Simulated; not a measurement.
# Simulated STM of 1T-SrCl2, 2 layers, AA, part 2 of 3

Wanted: filled- and empty-state images of 1T-SrCl2, 2 layers, AA.

Plane-wave DFT, LDA, built-in PAW (the session's first sound run).

So far. Step 2 (Relaxation): The lattice constant a goes from 4.008 to 4.314 Å.

## (3) Images and spectra

This step: plane-wave DFT, LDA, built-in PAW; Tersoff-Hamann images.

In the Tersoff-Hamann model the current follows the density of the states between the Fermi level and the bias, at the tip's place. That density is a faint tail, so the mesh is dense, empty bands are added and converged tightly, and narrow windows give the spectrum.

The cell differs from the one that the last finished run ended in (c 51.042 → 25.138 Å).

The input, input.yaml:

```yaml
crystal:
  lattice:
    - [4.31416383, 0.0, 0.0]
    - [-2.157081915, 3.7361754728, 0.0]
    - [0.0, 0.0, 25.1382441833]
  atoms:
    - { symbol: Cl, position: [0.6666666667, 0.3333333333, 0.3381302186] }
    - { symbol: Sr, position: [0.0, 0.0, 0.3925029019] }
    - { symbol: Cl, position: [0.3333333333, 0.6666666667, 0.4469827938] }
    - { symbol: Cl, position: [0.6666666667, 0.3333333333, 0.5530172062] }
    - { symbol: Sr, position: [0.0, 0.0, 0.6074970981] }
    - { symbol: Cl, position: [0.3333333333, 0.6666666667, 0.6618697814] }
kpoints:
  mp_grid: { grid: [18, 18, 1] }
hamiltonian:
  xc: lda
scf:
  occupations: { method: fermi_dirac, width: 0.05 }
  convergence: { dr2_threshold: 1.0e-09 }
  n_extra_bands: 13
efield:
  axis: 3
  dipole_correction: true
  ramp_position: 0.97
  ramp_width: 0.06
output:
  band_densities:
    - { e_range: [-1.2, 0] }
    - { e_range: [-2.0, 0] }
    - { e_range: [-2.8, 0] }
    - { e_range: [0, 1.2] }
    - { e_range: [0, 2.0] }
    - { e_range: [0, 2.8] }
    - { e_range: [-3.0, -2.8] }
    - { e_range: [-2.8, -2.6] }
    - { e_range: [-2.6, -2.4] }
    - { e_range: [-2.4, -2.2] }
    - { e_range: [-2.2, -2.0] }
    - { e_range: [-2.0, -1.8] }
    - { e_range: [-1.8, -1.6] }
    - { e_range: [-1.6, -1.4] }
    - { e_range: [-1.4, -1.2] }
    - { e_range: [-1.2, -1.0] }
    - { e_range: [-1.0, -0.8] }
    - { e_range: [-0.8, -0.6] }
    - { e_range: [-0.6, -0.4] }
    - { e_range: [-0.4, -0.2] }
    - { e_range: [-0.2, 0.0] }
    - { e_range: [0.0, 0.2] }
    - { e_range: [0.2, 0.4] }
    - { e_range: [0.4, 0.6] }
    - { e_range: [0.6, 0.8] }
    - { e_range: [0.8, 1.0] }
    - { e_range: [1.0, 1.2] }
    - { e_range: [1.2, 1.4] }
    - { e_range: [1.4, 1.6] }
    - { e_range: [1.6, 1.8] }
    - { e_range: [1.8, 2.0] }
    - { e_range: [2.0, 2.2] }
    - { e_range: [2.2, 2.4] }
    - { e_range: [2.4, 2.6] }
    - { e_range: [2.6, 2.8] }
    - { e_range: [2.8, 3.0] }
  band_residual_tolerance: 0.0001
  dos: { projected: true, e_range: [-5, 4] }
  write_potential: true
  write_density: true
  volumetric_format: npy
```

On the command line:

```sh
$ dft run input.yaml --threads 2 --pin off --max-ram 3072MiB --backend cpu --events-out ev --progress --plain --runs-dir out
```

Numbers of over 12 decimals in the logs are rounded to 6 here.

Log:

```text
[...]
Crystal: 6 atoms, lattice volume = 405.190 Å³
Basis set: ecut = 420 eV, 7915 PW (Γ)
Bands: 37, of which v1, the nominal top of the filled ones, is band 24 counted from 1 (23 counted from 0)
Symmetry: 6 space group operations
k-points: 37 of 324 (time reversal used)
[...]
SCF iter   1: F=—  HF=-11079.437191 eV  |F-HF|=—  |Δ(HF+E_count)|=         —  Δρ=3.86e-3  dr2=6.47e-2  ethr=1.77e-3  p=0.000 e·Å  D=4.62e-14 V/Å  ΔV_dip=-0.00 eV  dr2_dipole=7.82e-10  V_vac-E_F(+/−)=5.20/5.20 eV  ⟨swp⟩=13.8  Hψ=10828  notcnv=0  defer=43
efield: sawtooth ramp at fractional position 0.9700 (set: `efield.ramp_position`, or a place that a band, a saddle search or an elastic batch's reference lends), width 0.0600; the density the first Hamiltonian is built on has a dipole p = 0.000 e·Å; the dipole correction subtracts the counter field D = 4.62e-14 V/Å, which shifts the + side's vacuum level by -0.00 eV against the − side's; the planar-averaged density in the ramp window peaks in size at 3.5e-6 e/Å³
[...]
SCF iter   2: F=—  HF=-11079.419460 eV  |F-HF|=—  |Δ(HF+E_count)|=   1.77e-2  Δρ=1.79e-3  dr2=8.15e-3  ethr=1.35e-4  p=0.000 e·Å  D=7.92e-6 V/Å  ΔV_dip=-0.00 eV  dr2_dipole=9.72e-10  V_vac-E_F(+/−)=5.19/5.19 eV  ⟨swp⟩=3.1  Hψ=2611  notcnv=0  defer=188
[...]
SCF iter   8: F=-11079.417117 eV  HF=-11079.417117 eV  |F-HF|=6.37e-11  |Δ(HF+E_count)|=   1.01e-9  Δρ=3.17e-7  dr2=2.47e-10  ethr=2.08e-12  p=0.000 e·Å  D=6.75e-8 V/Å  ΔV_dip=-0.00 eV  dr2_dipole=6.82e-14  V_vac-E_F(+/−)=5.21/5.21 eV  ⟨swp⟩=20.1  Hψ=8054  notcnv=0
SCF 1 converged in 8 iterations: F = -11079.417117 eV  dr2 = 2.47e-10
[...]
SCF converged after 8 iterations
Free energy (F): -11079.417117 eV
[...]
Internal energy: -11079.417117 eV  (E = F + TS)
E sigma→0 (E₀):  -11079.417117 eV
Fermi energy:    -0.864312 eV
Dipole field:    D = -0.000000 V/Å  (p = -0.000000 e·Å, saw-weighted, corrected)
Work function:   Φ+ = 5.2145 eV   Φ− = 5.2145 eV
Levels:          The Fermi level and band energies are counted from a zero that moves with the ramp; work functions are not
[...]
--- Band table (eV; the first three rows and the last of 37) ---
  k-point 0: bands = [... 20 lower, -4.0233, -3.9030, -3.9030, -3.6292, 1.7282, 2.3728, 2.8926, 2.8926, ... 9 higher]
  k-point 1: bands = [... 20 lower, -4.0372, -3.9338, -3.9118, -3.6171, 1.8034, 2.4246, 2.8567, 2.9342, ... 9 higher]
  k-point 2: bands = [... 20 lower, -4.0761, -3.9577, -3.9376, -3.6031, 2.0042, 2.5472, 2.7717, 2.8418, ... 9 higher]
  k-point 36: bands = [... 20 lower, -4.3103, -4.0533, -4.0326, -4.0326, 2.6665, 3.2539, 3.2539, 3.3840, ... 9 higher]
--- Band densities, each state counted as filled ---
  window                                       electrons  max residual (eV)  cut levels
  e_range: [-1.2, 0]                            0.000000                  -           0
  e_range: [-2, 0]                              0.000000                  -           0
  e_range: [-2.8, 0]                            0.376543             3.9e-6           0
  e_range: [0, 1.2]                             0.000000                  -           0
  e_range: [0, 2]                               0.000000                  -           0
  e_range: [0, 2.8]                             0.098765             2.9e-5           0
  e_range: [-3, -2.8]                           1.759259             2.7e-6           0
  e_range: [-2.8, -2.6]                         0.376543             3.9e-6           0
  e_range: [-2.6, -2.4]                         0.000000                  -           0
  e_range: [-2.4, -2.2]                         0.000000                  -           0
  e_range: [-2.2, -2]                           0.000000                  -           0
  e_range: [-2, -1.8]                           0.000000                  -           0
  e_range: [-1.8, -1.6]                         0.000000                  -           0
  e_range: [-1.6, -1.4]                         0.000000                  -           0
  e_range: [-1.4, -1.2]                         0.000000                  -           0
  e_range: [-1.2, -1]                           0.000000                  -           0
  e_range: [-1, -0.8]                           0.000000                  -           0
  e_range: [-0.8, -0.6]                         0.000000                  -           0
  e_range: [-0.6, -0.4]                         0.000000                  -           0
  e_range: [-0.4, -0.2]                         0.000000                  -           0
  e_range: [-0.2, 0]                            0.000000                  -           0
  e_range: [0, 0.2]                             0.000000                  -           0
  e_range: [0.2, 0.4]                           0.000000                  -           0
  e_range: [0.4, 0.6]                           0.000000                  -           0
  e_range: [0.6, 0.8]                           0.000000                  -           0
  e_range: [0.8, 1]                             0.000000                  -           0
  e_range: [1, 1.2]                             0.000000                  -           0
  e_range: [1.2, 1.4]                           0.000000                  -           0
  e_range: [1.4, 1.6]                           0.000000                  -           0
  e_range: [1.6, 1.8]                           0.000000                  -           0
  e_range: [1.8, 2]                             0.000000                  -           0
  e_range: [2, 2.2]                             0.000000                  -           0
  e_range: [2.2, 2.4]                           0.000000                  -           0
  e_range: [2.4, 2.6]                           0.006173             2.4e-5           0
  e_range: [2.6, 2.8]                           0.092593             2.9e-5           0
  e_range: [2.8, 3]                             0.481481             3.2e-5           0
```

Wall time 12 s (2 threads of AMD EPYC 9R45, shared host); peak memory 0.95 GiB; 23 s of CPU time.

In the SCF lines HF is the Harris–Foulkes energy and dr2 the Hartree energy of the density residual, in eV; the loop may stop once dr2 is under the threshold and the program's other checks hold. Hψ counts applications of the Hamiltonian.

This step gave:

```
dipole along the normal       : -4.02e-7 e·Å
decay constant at -2.8 V      : 1.464 Å⁻¹
decay constant at +2.8 V      : 0.7906 Å⁻¹
ionisation energy, upper face : 7.953 eV
electron affinity, upper face : 2.622 eV
```

Tip height over the top atom over a1 and a2. Constant current at the density 3.281e-05 e/Å^3, sample bias +2.8 V.

Ten even steps from '0' (2.41 Å) to '9' (2.62 Å), each cell a mean:
```
999887655432110011234567789999
998876654321100011234567889999
888765443210000012234567888999
877654321100000012334567788888
765543211000000012334566777777
554322100000000012234556666666
433211000000000012234455566555
322100000000000011233445555444
211000000000000011223344444332
110000000000000011223333333222
110000000000000111222333322221
111111111111111112222222222211
222222222222222222222222222222
333333333333222222222222222222
444555544443333222222222223334
556666655544433322222222333445
677777766554433322222233344556
788888776655433222222334455667
889888876654433222222344566778
999998876654332222223345667889
999998876544322111223456678899
999988766543211111233456788999
```
Columns: a1 from 0 to 0.967; rows upwards: a2 from 0 to 0.967.

Tip height over the top atom over a1 and a2. Constant current at the density 3.362e-06 e/Å^3, sample bias +2.8 V.

Ten even steps from '0' (3.987 Å) to '9' (4.019 Å), each cell a mean:
```
999887665432221122334567789999
998876654332211222344567889999
888765543322111223345567888999
776655432221111223345567778888
665544322111111223345566777777
554433221111111223344556666666
443322111111111223334455555554
332221111111111222333344444433
222211111111111222222333333222
211111111111111122222222222222
112222222222221111111111111111
222222222222222111110000111111
223333333332222110000000001112
333444444333222110000000011222
445555555443322110000000112233
556666655543322100000001123344
677777766544322100000012234456
788887766543322110001122345567
888888776543322111111233456678
999998876543322111122345567889
999998776543222111223345678899
999988765543222122233456788999
```
Columns: a1 from 0 to 0.967; rows upwards: a2 from 0 to 0.967.

Tip height over the top atom over a1 and a2. Constant current at the density 1.390e-05 e/Å^3, sample bias -2.8 V.

Ten even steps from '0' (1.77 Å) to '9' (2.85 Å), each cell a mean:
```
001234556677777777776654432100
122345667778888888776655432100
234556778888888888877655432111
345667788999999988877655432122
456678889999999998877654332223
566788899999999988876654322234
567888999999999988776543322345
677889999999999888765543223345
678899999999998887665432223456
778899999999988876654322233456
778889999998887766543222234556
778888888888777654432111234556
677888888877766543221011234556
677777777776655432110001234456
666667666655543321000011233455
556666655544332211000111233445
445555444433222211111112223344
333333333322222222222222222333
222222222223333344433333222222
111111222334445555554443322211
000112233445556666655544332110
000123345566667776666554332100
```
Columns: a1 from 0 to 0.967; rows upwards: a2 from 0 to 0.967.

Tip height over the top atom over a1 and a2. Constant current at the density 1.710e-07 e/Å^3, sample bias -2.8 V.

Ten even steps from '0' (3.85 Å) to '9' (4.17 Å), each cell a mean:
```
000112334556666666554433211000
001223455667777776655433211000
112334566778888877665443211000
123455677888888887765433211011
234566788999999887765432211111
345667889999999887665432211122
455678899999999887654322111123
456788999999998876554321111233
566788999999988766543211112234
567788999998887655432111112234
567788888888776554321111112334
566778888777665433211000112344
556677777766544322100000112334
455666666554433211000000112334
444555554443322110000000112233
334444443332211100000000112223
233333322221111100000001111222
222222211111111111111111111111
111111111111122222222211111111
000000111122233333332222111100
000001112233344444433322211000
000011223344455555544332211000
```
Columns: a1 from 0 to 0.967; rows upwards: a2 from 0 to 0.967.

The density is 0 e/Å³ all over the map of a1 and a2.

The local density of states 4 A over the top atom by energy, zero at the Fermi level of the run, which the smearing sets inside the gap; values in e/(Å³ eV):

```
energy (eV)  mean over the cell  over Cl (atom 6)  over Sr (atom 5)
      -2.90              2.0e-6            4.9e-6            7.7e-7
      -2.70              8.6e-7            1.5e-6            5.7e-7
      -2.50                   0                 0                 0
      -2.30                   0                 0                 0
      -2.10                   0                 0                 0
      -1.90                   0                 0                 0
      -1.70                   0                 0                 0
      -1.50                   0                 0                 0
      -1.30                   0                 0                 0
      -1.10                   0                 0                 0
      -0.90                   0                 0                 0
      -0.70                   0                 0                 0
      -0.50                   0                 0                 0
      -0.30                   0                 0                 0
      -0.10                   0                 0                 0
       0.10                   0                 0                 0
       0.30                   0                 0                 0
       0.50                   0                 0                 0
       0.70                   0                 0                 0
       0.90                   0                 0                 0
       1.10                   0                 0                 0
       1.30                   0                 0                 0
       1.50                   0                 0                 0
       1.70                   0                 0                 0
       1.90                   0                 0                 0
       2.10                   0                 0                 0
       2.30                   0                 0                 0
       2.50              2.3e-6            2.3e-6            2.4e-6
       2.70              1.4e-5            1.4e-5            1.5e-5
       2.90              3.2e-5            3.1e-5            3.5e-5
```

States from 0 to 1.2 eV. The planar mean of the window's density stays at 0 e/Å³ for height over the top atom from 1.5 to 7 Å.

Projected DOS per atom over height of the atomic layer and energy from the Fermi level. Layers: Cl Sr Cl Cl Sr Cl from below.

Ten even steps from '0' (0.00 states/eV) to '9' (4.35 states/eV), each cell a mean:
```
000000
000000
000000
000000
000000
000000
000000
000000
000000
000000
000000
000000
000000
000000
000000
000000
103301
609906
904409
907709
407704
001100
```
Columns: height of the atomic layer (Å) from 8.5 to 16.6 (not evenly spaced); rows upwards: energy from the Fermi level (eV) from -4.97 to 3.92.

Band density in the ca plane at fractional y = 0.000, with atoms of Sr within 0.2 Å of it.

Ten steps, logarithmic in the rise over the least value, from '0' (0.00 × 1e-3 Å⁻³) to '9' (1.05 × 1e-3 Å⁻³), each cell a mean:
```
00000000000000112222225778864420134578876322
00000000000000123444443565434431244345664344
00000000000001134566664246534553455346533567
00000000000001245788886358855774677478735788
00000000000001246899997469976986798589846899
00000000000001346899997469976986798589846899
00000000000001246789987468866885687479745889
00000000000001235677775257744664566357634677
00000000000000123455553355423542344334543455
00000000000000122333324677654420134457775333
00000000000000112222125659975320134589856412
```
Columns run along c (16.0 Å, from fractional 0.05 to 0.68 of the cell), rows up along a (4.3 Å). Atoms in or near the plane, at fractional coordinates: Sr at (0.39, 0.00), Sr at (0.61, 0.00).

Band density in the ca plane at fractional y = 0.000, with atoms of Sr within 0.2 Å of it.

Ten steps, logarithmic in the rise over the least value, from '0' (0.00 × 1e-3 Å⁻³) to '9' (2.20 × 1e-3 Å⁻³), each cell a mean:
```
00000000000011234678998797899988899998888998
00000000000011234567888888899888889988888888
00000000000011234566777777788777778887777777
00000000000011233455666666777666666777666666
00000000000011223344556666665544445666666554
00000000000011223333455566665444444566665554
00000000000011223445566666666555556666666665
00000000000011234456677666777776777777666776
00000000000011234567887787888887888887787887
00000000000011234568898898899988889998888898
00000000000011234678999787899998899997887998
```
Columns run along c (16.0 Å, from fractional 0.05 to 0.68 of the cell), rows up along a (4.3 Å). Atoms in or near the plane, at fractional coordinates: Sr at (0.39, 0.00), Sr at (0.61, 0.00).

Band density in the ca plane at fractional y = 0.000, with atoms of Sr within 0.2 Å of it.

Ten steps, logarithmic in the rise over the least value, from '0' (0.00 × 1e-2 Å⁻³) to '9' (1.09 × 1e-2 Å⁻³), each cell a mean:
```
00000000000000000122247869742211112258878622
00000000000000001233334555334332234434555333
00000000000000012455554334566543456665433455
00000000000000124567765446777765577777535677
00000000000000134678876557888876688888645788
00000000000000134678887557899876688998646788
00000000000000124677776447888875678887645777
00000000000000123456665335677654567776534566
00000000000000012344443443455443345543443344
00000000000000001123236767633321123347767423
00000000000000000112248859841110111269879732
```
Columns run along c (16.0 Å, from fractional 0.05 to 0.68 of the cell), rows up along a (4.3 Å). Atoms in or near the plane, at fractional coordinates: Sr at (0.39, 0.00), Sr at (0.61, 0.00).

Over the biases and setpoints the corrugation runs from 0.031 to 1.1 Å.

[end of part 2 of 3]

[Logs are printed without paths, hosts, clocks, repeated set-up lines and the standing remarks that a program may print on its own settings, such as how far it seeks lower states.]

[Hosts, paths, dates, database ids (printed as entryN), source tags and the programs' standing remarks are cut or masked in the printed files.]
